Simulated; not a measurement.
**Br on Pt(111): change of the work function**

Aim: the work function of Pt(111) at several coverages of Br (bridge site), and the dipole that each adsorbate carries.

Calculated with an electronic-structure code; plane-wave DFT, PBE-D3(BJ), built-in PAW.

### 1. The starting structure

The cell holds 4 atoms: 4 Pt. Its edges and angles: a = 2.772 Å, b = 2.772 Å, c = 24.790 Å, α = 90.0°, β = 90.0°, γ = 60.0°. Vacuum lies along c.

Coordinates:

```cif
data_structure
_symmetry_space_group_name_H-M 'P 1'
_symmetry_Int_Tables_number 1
_cell_length_a 2.7719
_cell_length_b 2.7719
_cell_length_c 24.7896
_cell_angle_alpha 90.000
_cell_angle_beta 90.000
_cell_angle_gamma 60.000
_cell_volume 164.95
loop_
_atom_site_label
_atom_site_type_symbol
_atom_site_fract_x
_atom_site_fract_y
_atom_site_fract_z
_atom_site_occupancy
Pt1 Pt 0.00000 0.00000 0.36305 1
Pt2 Pt 0.33333 0.33333 0.45435 1
Pt3 Pt 0.66667 0.66667 0.54565 1
Pt4 Pt 0.00000 0.00000 0.63695 1
```

### 2. The clean slab

The bare slab comes first, as the zero from which every change is counted. The two lowest layers are held at bulk places and the upper ones relax. The dipole correction removes the false field that a one-sided slab makes across the periodic vacuum, so each face gets a flat vacuum level of its own.

Contents of input.yaml:

```yaml
crystal:
  lattice:
    - [2.7718585823, 0.0, 0.0]
    - [1.3859292911, 2.4004999479, 0.0]
    - [0.0, 0.0, 24.7896391657]
  atoms:
    - { symbol: Pt, position: [0.0, 0.0, 0.3630549013] }
    - { symbol: Pt, position: [0.3333333333, 0.3333333333, 0.4543516338] }
    - { symbol: Pt, position: [0.6666666667, 0.6666666667, 0.5456483662] }
    - { symbol: Pt, position: [0.0, 0.0, 0.6369450987] }
kpoints:
  mp_grid: { grid: [12, 12, 1] }
hamiltonian:
  xc: pbe
  dispersion: d3bj
scf:
  occupations: { method: fermi_dirac, width: 0.1 }
  convergence: { dr2_threshold: 1.0e-08 }
efield:
  axis: 3
  dipole_correction: true
  ramp_position: 0.97
  ramp_width: 0.06
relax:
  f_tol: 0.02
  max_steps: 60
  constraints: [{ sites: [0, 1] }]
output:
  write_potential: true
  write_density: true
  volumetric_format: npy
```

Launch:

```
$ dft run input.yaml --threads 8 --pin off --max-ram 12288MiB --backend cpu --events-out ev --progress --plain --runs-dir out
```

Numbers of over 12 decimals in the logs are rounded to 6 here.

The log of the run:

```text
Engine: dft, x86_64-unknown-linux-gnu
Pseudopotentials: kind: paw
Pseudopotential: Pt, paw, valence charge 18, recommended cutoff 420 eV (normal), Pt.paw
Functional definition: PBE
  parameter kappa = 0.804
  parameter beta = 0.066725
  exchange = pbe_x(kappa = kappa, mu = beta*pi^2/3)
  correlation = pbe_c(beta = beta)
Crystal: 4 atoms, lattice volume = 164.946 Å³
Basis set: ecut = 420 eV, 3263 PW (Γ), exchange–correlation on 40×40×360 points (8 copies of the dense FFT grid, shifted against one another)
Bands: 44, of which v1, the nominal top of the filled ones, is band 36 counted from 1 (35 counted from 0)
Symmetry: 6 space group operations
k-points: 19 of 144 (time reversal used)
Non-local potential: Pt, projectors of the file, l = 0: 3, l = 1: 2, l = 2: 2, l = 3: 1
PAW form: soft (Blöchl's): semilocal exchange-correlation on the pseudo side does not see the compensation charge
PAW one-centre angular grid: Pt, 590 points (default); XC on 64 Gauss nodes
Initial density: superposition of atomic densities (neutral atoms: chi_scale 0, normalization atom), corrected by the library's trained network
Initial wavefunctions: pseudopotential atomic-orbital guess
Functional: x = pbe(κ = 0.804, μ = 0.219515), c = pbe(β = 0.066725)
SCF iter   1: F=—  HF=-50093.309829 eV  |F-HF|=—  |Δ(HF+E_count)|=         —  Δρ=5.75e-3  dr2=3.09e-1  ethr=1.77e-3  p=0.000 e·Å  D=2.45e-13 V/Å  ΔV_dip=-0.00 eV  dr2_dipole=3.81e-7  V_vac-E_F(+/−)=5.23/5.23 eV  ⟨swp⟩=8.8  Hψ=3876  notcnv=0  defer=3
efield: sawtooth ramp at fractional position 0.9700 (set: `efield.ramp_position`, or a place that a band, a saddle search or an elastic batch's reference lends), width 0.0600; the density the first Hamiltonian is built on has a dipole p = 0.000 e·Å; the dipole correction subtracts the counter field D = 2.45e-13 V/Å, which shifts the + side's vacuum level by -0.00 eV against the − side's; the planar-averaged density in the ramp window peaks in size at 7.4e-6 e/Å³
preconditioner: auto → LDOS  [metal: Δε(μ)=0.021 eV  Ē_g=7.789 eV  σ=0.100 eV  W_gap=0.05  n_scr=18 (ndim 8)  ℏωp=18.3 eV  f_vac=0.582  D(μ)=6.47/eV (n_scr^D=38)  β→1.0]
SCF iter   2: F=—  HF=-50093.308210 eV  |F-HF|=—  |Δ(HF+E_count)|=   1.62e-3  Δρ=3.29e-3  dr2=3.42e-2  ethr=4.29e-4  p=-0.000 e·Å  D=-9.36e-6 V/Å  ΔV_dip=0.00 eV  dr2_dipole=9.82e-8  V_vac-E_F(+/−)=5.71/5.71 eV  ⟨swp⟩=2.5  Hψ=1067  notcnv=0  defer=17
SCF iter   3: F=—  HF=-50093.305557 eV  |F-HF|=—  |Δ(HF+E_count)|=   2.65e-3  Δρ=1.41e-3  dr2=2.98e-2  ethr=4.75e-5  p=0.000 e·Å  D=7.76e-6 V/Å  ΔV_dip=-0.00 eV  dr2_dipole=2.73e-8  V_vac-E_F(+/−)=5.60/5.60 eV  ⟨swp⟩=2.6  Hψ=1528  notcnv=0  defer=17
SCF iter   4: F=—  HF=-50093.303336 eV  |F-HF|=—  |Δ(HF+E_count)|=   2.22e-3  Δρ=6.04e-4  dr2=1.66e-3  ethr=4.14e-5  p=-0.000 e·Å  D=-5.40e-7 V/Å  ΔV_dip=0.00 eV  dr2_dipole=8.62e-11  V_vac-E_F(+/−)=5.69/5.69 eV  ⟨swp⟩=2.1  Hψ=1183  notcnv=0  defer=17
SCF iter   5: F=—  HF=-50093.303240 eV  |F-HF|=—  |Δ(HF+E_count)|=   9.69e-5  Δρ=2.71e-4  dr2=8.45e-5  ethr=2.30e-6  p=-0.000 e·Å  D=-3.84e-7 V/Å  ΔV_dip=0.00 eV  dr2_dipole=9.16e-10  V_vac-E_F(+/−)=5.68/5.68 eV  ⟨swp⟩=2.7  Hψ=1289  notcnv=0  defer=17
SCF iter   6: F=—  HF=-50093.303279 eV  |F-HF|=—  |Δ(HF+E_count)|=   3.98e-5  Δρ=4.16e-5  dr2=6.88e-6  ethr=1.17e-7  p=-0.000 e·Å  D=-3.56e-7 V/Å  ΔV_dip=0.00 eV  dr2_dipole=3.98e-10  V_vac-E_F(+/−)=5.66/5.66 eV  ⟨swp⟩=2.3  Hψ=1269  notcnv=0  defer=17
SCF iter   7: F=—  HF=-50093.303285 eV  |F-HF|=—  |Δ(HF+E_count)|=   5.92e-6  Δρ=1.19e-5  dr2=1.40e-7  ethr=9.55e-9  p=-0.000 e·Å  D=-6.60e-8 V/Å  ΔV_dip=0.00 eV  dr2_dipole=8.23e-11  V_vac-E_F(+/−)=5.66/5.66 eV  ⟨swp⟩=2.1  Hψ=1242  notcnv=0  defer=15
SCF iter   8: F=-50093.303286 eV  HF=-50093.303286 eV  |F-HF|=5.50e-8  |Δ(HF+E_count)|=   2.84e-7  Δρ=3.95e-6  dr2=8.81e-9  ethr=1.39e-11  p=0.000 e·Å  D=1.73e-9 V/Å  ΔV_dip=-0.00 eV  dr2_dipole=1.46e-11  V_vac-E_F(+/−)=5.66/5.66 eV  ⟨swp⟩=8.6  Hψ=6858  notcnv=0
SCF 1 converged in 8 iterations: F = -50093.303286 eV  dr2 = 8.81e-9
  greatest PAW one-centre occupation: 1.000 electrons in one spin orbital (limit 2), on the Pt atom at site 2 (counted from 0), in its partial waves of l = 0
relax step   1: F+E_penalty+E_count = -50093.30328559 eV  Δ(F+E_penalty+E_count) = +0.000e0 eV  max|allowed force component| = 3.048e-1 eV/Å  Δτ_max = 0.0000 Å  (8 SCF iters, accepted)
Initial density: handed on by an earlier stage of this run
Initial wavefunctions: those handed on with the density
iter 1 solved again at ethr=2.80e-4 eV; its pass at ethr=3.10e-3 eV (dr2=2.02e-1 eV) is discarded
SCF iter   1: F=—  HF=-50093.308754 eV  |F-HF|=—  |Δ(HF+E_count)|=         —  Δρ=5.32e-3  dr2=2.27e-1  ethr=2.80e-4  p=0.000 e·Å  D=3.92e-7 V/Å  ΔV_dip=-0.00 eV  dr2_dipole=7.88e-2  V_vac-E_F(+/−)=5.68/5.68 eV  ⟨swp⟩=1.7  Hψ=2806  notcnv=0  defer=18
efield: sawtooth ramp at fractional position 0.9700 (set: `efield.ramp_position`, or a place that a band, a saddle search or an elastic batch's reference lends), width 0.0600; the density the first Hamiltonian is built on has a dipole p = 0.000 e·Å; the dipole correction subtracts the counter field D = 3.92e-7 V/Å, which shifts the + side's vacuum level by -0.00 eV against the − side's; the planar-averaged density in the ramp window peaks in size at 2.4e-6 e/Å³
eigensolver tolerance schedule calibrated: the retry pair's looser diagonalisation under-reported the residual by θ = 0.11 (0.11/decade); ethr = c·dr2/N_el runs at the constant in force after the calibration composes with the one it found (an armed cap, an earlier calibration), c = 8.9e-2
preconditioner: auto → LDOS  [metal: Δε(μ)=0.026 eV  Ē_g=7.788 eV  σ=0.100 eV  W_gap=0.07  n_scr=18 (ndim 8)  ℏωp=18.3 eV  f_vac=0.579  D(μ)=6.60/eV (n_scr^D=50)  β→1.0]
SCF iter   2: F=—  HF=-50093.305930 eV  |F-HF|=—  |Δ(HF+E_count)|=   2.82e-3  Δρ=2.28e-3  dr2=3.79e-2  ethr=2.80e-4  p=0.001 e·Å  D=1.46e-3 V/Å  ΔV_dip=-0.04 eV  dr2_dipole=9.70e-3  V_vac-E_F(+/−)=5.62/5.66 eV  ⟨swp⟩=2.1  Hψ=1247  notcnv=0  defer=18
SCF iter   3: F=—  HF=-50093.303624 eV  |F-HF|=—  |Δ(HF+E_count)|=   2.31e-3  Δρ=1.57e-3  dr2=1.41e-2  ethr=4.71e-5  p=-0.004 e·Å  D=-4.71e-3 V/Å  ΔV_dip=0.12 eV  dr2_dipole=8.23e-6  V_vac-E_F(+/−)=5.77/5.66 eV  ⟨swp⟩=2.5  Hψ=1427  notcnv=0  defer=18
SCF iter   4: F=—  HF=-50093.301108 eV  |F-HF|=—  |Δ(HF+E_count)|=   2.52e-3  Δρ=3.34e-4  dr2=5.21e-4  ethr=1.75e-5  p=-0.002 e·Å  D=-1.68e-3 V/Å  ΔV_dip=0.04 eV  dr2_dipole=2.44e-5  V_vac-E_F(+/−)=5.70/5.66 eV  ⟨swp⟩=2.6  Hψ=1369  notcnv=0  defer=18
[...]
SCF iter   6: F=—  HF=-50093.308943 eV  |F-HF|=—  |Δ(HF+E_count)|=   2.00e-6  Δρ=5.96e-5  dr2=2.78e-5  ethr=1.53e-7  p=-0.001 e·Å  D=-6.10e-4 V/Å  ΔV_dip=0.02 eV  dr2_dipole=2.22e-8  V_vac-E_F(+/−)=5.68/5.66 eV  ⟨swp⟩=1.1  Hψ=819  notcnv=0  defer=18
SCF iter   7: F=—  HF=-50093.308952 eV  |F-HF|=—  |Δ(HF+E_count)|=   9.29e-6  Δρ=2.17e-5  dr2=3.70e-6  ethr=3.86e-8  p=-0.001 e·Å  D=-6.48e-4 V/Å  ΔV_dip=0.02 eV  dr2_dipole=8.99e-8  V_vac-E_F(+/−)=5.68/5.66 eV  ⟨swp⟩=1.1  Hψ=855  notcnv=0  defer=18
SCF iter   8: F=—  HF=-50093.308953 eV  |F-HF|=—  |Δ(HF+E_count)|=   3.84e-7  Δρ=7.46e-6  dr2=2.91e-7  ethr=5.14e-9  p=-0.001 e·Å  D=-6.27e-4 V/Å  ΔV_dip=0.02 eV  dr2_dipole=2.70e-9  V_vac-E_F(+/−)=5.68/5.66 eV  ⟨swp⟩=1.3  Hψ=873  notcnv=0  defer=18
SCF iter   9: F=—  HF=-50093.308953 eV  |F-HF|=—  |Δ(HF+E_count)|=   6.52e-8  Δρ=2.65e-6  dr2=1.69e-8  ethr=4.04e-10  p=-0.001 e·Å  D=-6.20e-4 V/Å  ΔV_dip=0.02 eV  dr2_dipole=1.68e-10  V_vac-E_F(+/−)=5.68/5.66 eV  ⟨swp⟩=2.0  Hψ=1221  notcnv=0  defer=18
SCF iter  10: F=-50093.308953 eV  HF=-50093.308953 eV  |F-HF|=4.19e-9  |Δ(HF+E_count)|=   1.01e-8  Δρ=7.50e-7  dr2=2.64e-9  ethr=1.39e-11  p=-0.001 e·Å  D=-6.18e-4 V/Å  ΔV_dip=0.02 eV  dr2_dipole=7.21e-11  V_vac-E_F(+/−)=5.68/5.66 eV  ⟨swp⟩=10.3  Hψ=5956  notcnv=0
SCF 3 converged in 10 iterations: F = -50093.308953 eV  dr2 = 2.64e-9
relax step   3: F+E_penalty+E_count = -50093.30895285 eV  Δ(F+E_penalty+E_count) = -5.667e-3 eV  max|allowed force component| = 2.320e-2 eV/Å  Δτ_max = 0.0351 Å  (10 SCF iters, accepted)
SCF iter   1: F=—  HF=-50093.308995 eV  |F-HF|=—  |Δ(HF+E_count)|=         —  Δρ=2.55e-4  dr2=4.61e-4  ethr=9.68e-6  p=-0.001 e·Å  D=-6.18e-4 V/Å  ΔV_dip=0.02 eV  dr2_dipole=1.53e-4  V_vac-E_F(+/−)=5.68/5.66 eV  ⟨swp⟩=2.0  Hψ=1296  notcnv=0  defer=18
efield: sawtooth ramp at fractional position 0.9700 (set: `efield.ramp_position`, or a place that a band, a saddle search or an elastic batch's reference lends), width 0.0600; the density the first Hamiltonian is built on has a dipole p = -0.001 e·Å; the dipole correction subtracts the counter field D = -6.18e-4 V/Å, which shifts the + side's vacuum level by +0.02 eV against the − side's; the planar-averaged density in the ramp window peaks in size at 1.3e-6 e/Å³
preconditioner: auto → LDOS  [metal: Δε(μ)=0.025 eV  Ē_g=7.821 eV  σ=0.100 eV  W_gap=0.06  n_scr=18 (ndim 8)  ℏωp=18.3 eV  f_vac=0.581  D(μ)=6.62/eV (n_scr^D=50)  β→1.0]
SCF iter   2: F=—  HF=-50093.309009 eV  |F-HF|=—  |Δ(HF+E_count)|=   1.35e-5  Δρ=1.13e-4  dr2=9.81e-5  ethr=6.40e-7  p=-0.000 e·Å  D=-4.91e-4 V/Å  ΔV_dip=0.01 eV  dr2_dipole=2.76e-5  V_vac-E_F(+/−)=5.67/5.66 eV  ⟨swp⟩=2.1  Hψ=1246  notcnv=0  defer=18
SCF iter   3: F=—  HF=-50093.309010 eV  |F-HF|=—  |Δ(HF+E_count)|=   1.11e-6  Δρ=1.20e-4  dr2=7.28e-5  ethr=1.36e-7  p=-0.001 e·Å  D=-9.28e-4 V/Å  ΔV_dip=0.02 eV  dr2_dipole=3.04e-6  V_vac-E_F(+/−)=5.68/5.66 eV  ⟨swp⟩=2.5  Hψ=1376  notcnv=0  defer=18
SCF iter   4: F=—  HF=-50093.308995 eV  |F-HF|=—  |Δ(HF+E_count)|=   1.51e-5  Δρ=1.73e-5  dr2=1.55e-6  ethr=1.01e-7  p=-0.001 e·Å  D=-6.77e-4 V/Å  ΔV_dip=0.02 eV  dr2_dipole=8.37e-8  V_vac-E_F(+/−)=5.68/5.66 eV  ⟨swp⟩=2.1  Hψ=1209  notcnv=0  defer=18
SCF iter   5: F=—  HF=-50093.308993 eV  |F-HF|=—  |Δ(HF+E_count)|=   1.75e-6  Δρ=8.53e-6  dr2=4.07e-7  ethr=2.15e-9  p=-0.001 e·Å  D=-6.85e-4 V/Å  ΔV_dip=0.02 eV  dr2_dipole=6.67e-9  V_vac-E_F(+/−)=5.68/5.66 eV  ⟨swp⟩=2.9  Hψ=1454  notcnv=0  defer=18
SCF iter   6: F=—  HF=-50093.308993 eV  |F-HF|=—  |Δ(HF+E_count)|=   3.56e-8  Δρ=4.28e-6  dr2=1.24e-7  ethr=5.65e-10  p=-0.001 e·Å  D=-6.80e-4 V/Å  ΔV_dip=0.02 eV  dr2_dipole=1.34e-10  V_vac-E_F(+/−)=5.68/5.66 eV  ⟨swp⟩=1.1  Hψ=820  notcnv=0  defer=18
SCF iter   7: F=—  HF=-50093.308993 eV  |F-HF|=—  |Δ(HF+E_count)|=   2.43e-8  Δρ=1.62e-6  dr2=2.62e-8  ethr=1.73e-10  p=-0.001 e·Å  D=-6.78e-4 V/Å  ΔV_dip=0.02 eV  dr2_dipole=1.68e-10  V_vac-E_F(+/−)=5.68/5.66 eV  ⟨swp⟩=1.1  Hψ=822  notcnv=0  defer=18
SCF iter   8: F=-50093.308993 eV  HF=-50093.308993 eV  |F-HF|=1.13e-9  |Δ(HF+E_count)|=   4.25e-9  Δρ=7.40e-7  dr2=2.75e-9  ethr=1.39e-11  p=-0.001 e·Å  D=-6.80e-4 V/Å  ΔV_dip=0.02 eV  dr2_dipole=1.51e-11  V_vac-E_F(+/−)=5.68/5.66 eV  ⟨swp⟩=9.6  Hψ=5538  notcnv=0
SCF 4 converged in 8 iterations: F = -50093.308993 eV  dr2 = 2.75e-9
relax step   4: F+E_penalty+E_count = -50093.30899296 eV  Δ(F+E_penalty+E_count) = -4.010e-5 eV  max|allowed force component| = 6.593e-4 eV/Å  Δτ_max = 0.0039 Å  (8 SCF iters, accepted)
NSCF: frozen V_eff on 19 k-points
the band table was solved once a step of the walk had ended and its energy, with any forces and stress, was formed, with the checks that follow a solve (4575 applications of the Hamiltonian). They found nothing against the state; the energy, forces and stress were not computed again (output.eigenvalues in the input reference)
WARN: The output density's exchange-correlation potential varies sharply where the density is thin. Do not read a vacuum level from v_tot or v_xc, or from such a field of the output density. On a cell that repeats whose density bears no net charge and no dipole along the vacuum's axis use v_es (v_loc + v_h of the components); under efield.dipole_correction with no amplitude use v_es + v_field, which holds any externa [...]
SCF converged after 8 iterations
Free energy (F): -50093.308993 eV
Harris-Foulkes:  -50093.308993 eV  (|F-HF|=1.13e-9)
Internal energy: -50093.093236 eV  (E = F + TS)
E sigma→0 (E₀):  -50093.201115 eV
Entropy (-TS):   -0.215756 eV (-53.939 meV/atom)
Fermi energy:    4.921349 eV
Dipole field:    D = -0.000674 V/Å  (p = -0.000614 e·Å, saw-weighted, corrected)
Work function:   Φ+ = 5.6770 eV   Φ− = 5.6603 eV
Levels:          The Fermi level and band energies are counted from a zero that moves with the ramp; work functions are not
--- Per-component energies (eV) ---
  E_band       = -1820.784494
  E_kinetic    = 2547.958551
  E_local      = -125491.289168  (includes V_loc(G=0)·N_el)
  E_nonlocal   = 800.168027
  E_hartree    = 61342.608803
  E_xc         = -1045.111479
  E_vxc        = -1208.504771  (∫ρ·V_xc dr)
  E_paw        = -37816.177382  (= ΣΔE_a)
  E_vpaw       = -1154.344410  (= ΣTr[D̂ρ^β])
  E_aug_tail   = 0.000800  (compensation charges beyond the density's cutoff)
  E_efield     = 0.000000  (sawtooth field / dipole correction)
  E_vefield    = 0.000455  (∫n·V_field dr)
  E_ewald      = 49571.059100
  E_disp       = -2.310488  (pairwise vdW)
  E_smearing   = -0.215756  (= −TS)
  E_closure    = -0.000000  (closes the sum)
  Σ components = -50093.308993   (vs F -50093.308993, Δ=0.00e0)
--- Forces (eV/Å), atoms counted from 1 ---
  atom   1  Pt    -0.00000000    -0.00000000    -0.28250401
  atom   2  Pt     0.00000000     0.00000000     0.28342557
  atom   3  Pt    -0.00000000    -0.00000000    -0.00065929
  atom   4  Pt    -0.00000000     0.00000000    -0.00025980
  max |Σ_I F_I| component: 2.47e-6 eV/Å
--- Band table (eV; the first three rows and the last of 19) ---
  k-point 0: bands = [... 32 lower, 3.3351, 3.7010, 3.7010, 4.4350, 4.4350, 4.4805, 4.9018, 4.9018, ... 4 higher]
  k-point 1: bands = [... 32 lower, 3.2167, 3.5589, 3.7194, 3.8366, 4.2546, 4.4292, 4.9136, 5.4286, ... 4 higher]
  k-point 2: bands = [... 32 lower, 3.0400, 3.1289, 3.4807, 3.7119, 4.4097, 4.6287, 4.9407, 6.4097, ... 4 higher]
  k-point 18: bands = [... 32 lower, 4.2494, 4.6184, 4.6367, 4.6436, 9.8281, 9.8816, 9.8849, 10.6480, ... 4 higher]
--- Relaxed structure (4 steps of the walk, 3 accepted, 0 SCFs on fresh bases) ---
  F+E_penalty+E_count = -50093.30899296 eV   max|allowed force component| = 6.593e-4 eV/Å
  atoms:
    - { symbol: Pt, position: [0.0, 0.0, 0.363055] }
    - { symbol: Pt, position: [0.333333, 0.333333, 0.454352] }
    - { symbol: Pt, position: [0.666667, 0.666667, 0.545589] }
    - { symbol: Pt, position: [6.004160404724615e-19, -3.0020802023623135e-19, 0.638516] }
```

Wall time 10 s (8 threads of Intel Xeon Platinum 8175M at 2.50GHz (Skylake/Cascade Lake), shared host); peak memory 0.68 GiB; 72 s of CPU time.

Relaxation path:

| step | energy less that of the first step (eV) | largest force component (eV/Å) |
| --- | --- | --- |
| 1 | 0.0000 | 0.3048 |
| 2 | 0.0022 | 0.3554 |
| 3 | -0.0057 | 0.0232 |
| 4 | -0.0057 | 0.0007 |

Relaxation step 2 was tried and not accepted.

Forces are held to the 6 operations that the run works with; a distortion that breaks them can't arise in this run.

The atoms that moved most (Å):

| atom | dx | dy | dz | length |
| --- | --- | --- | --- | --- |
| Pt4 | 0.000 | 0.000 | 0.039 | 0.039 |

The relaxed structure:

```xyz
4
Lattice="2.7719 0.0000 0.0000 1.3859 2.4005 0.0000 0.0000 0.0000 24.7896" Properties=species:S:1:pos:R:3
Pt    0.0000    0.0000    9.0000
Pt    1.3859    0.8002   11.2632
Pt    2.7719    1.6003   13.5250
Pt    0.0000    0.0000   15.8286
```

Numbers from this step:

* energy at zero smearing: -50093.2011 eV
* work function, upper face: 5.677 eV
* dipole along the normal: -6.14e-4 e·Å

Running mean over 2.263 Å of the planar mean; the ramp of the sawtooth is left out. Electron's electrostatic potential energy less the Fermi level against z:

| z (Å) | electron's electrostatic potential energy less the Fermi level (eV) |
| --- | --- |
| 3.5 | 5.66 |
| 4.0 | 5.66 |
| 4.5 | 5.66 |
| 5.0 | 5.66 |
| 5.5 | 5.65 |
| 6.0 | 5.60 |
| 6.5 | 5.41 |
| 7.0 | 4.59 |
| 7.5 | 1.19 |
| 8.0 | -4.98 |
| 8.5 | -9.97 |
| 9.0 | -11.6 |
| 9.5 | -12.0 |
| 10.0 | -12.1 |
| 10.5 | -12.1 |
| 11.0 | -12.2 |
| 11.5 | -12.3 |
| 12.0 | -12.3 |
| 12.5 | -12.3 |
| 13.0 | -12.3 |
| 13.5 | -12.2 |
| 14.0 | -11.9 |
| 14.5 | -11.6 |
| 15.0 | -11.6 |
| 15.5 | -11.7 |
| 16.0 | -11.3 |
| 16.5 | -8.61 |
| 17.0 | -2.73 |
| 17.5 | 2.83 |
| 18.0 | 5.03 |
| 18.5 | 5.52 |
| 19.0 | 5.64 |
| 19.5 | 5.67 |
| 20.0 | 5.67 |
| 20.5 | 5.68 |
| 21.0 | 5.68 |
| 21.5 | 5.68 |

The relaxation took 4 steps and lowered the energy by 0.0057 eV; the largest force on the free atoms ends at 6.6e-4 eV/Å.

The work function of the upper face is 5.68 eV.

(Part 1 of 5 ends here.)

[Logs are printed without paths, hosts, clocks, repeated set-up lines and the standing remarks that a program may print on its own settings, such as how far it seeks lower states.]

[Hosts, paths, dates, database ids (printed as entryN), source tags and the programs' standing remarks are cut or masked in the printed files.]

[Maps of the electrostatic potential energy from the program leave out the sawtooth potential of an applied field or a dipole correction, so their vacuum need not be flat; planar profiles and work functions include it.]
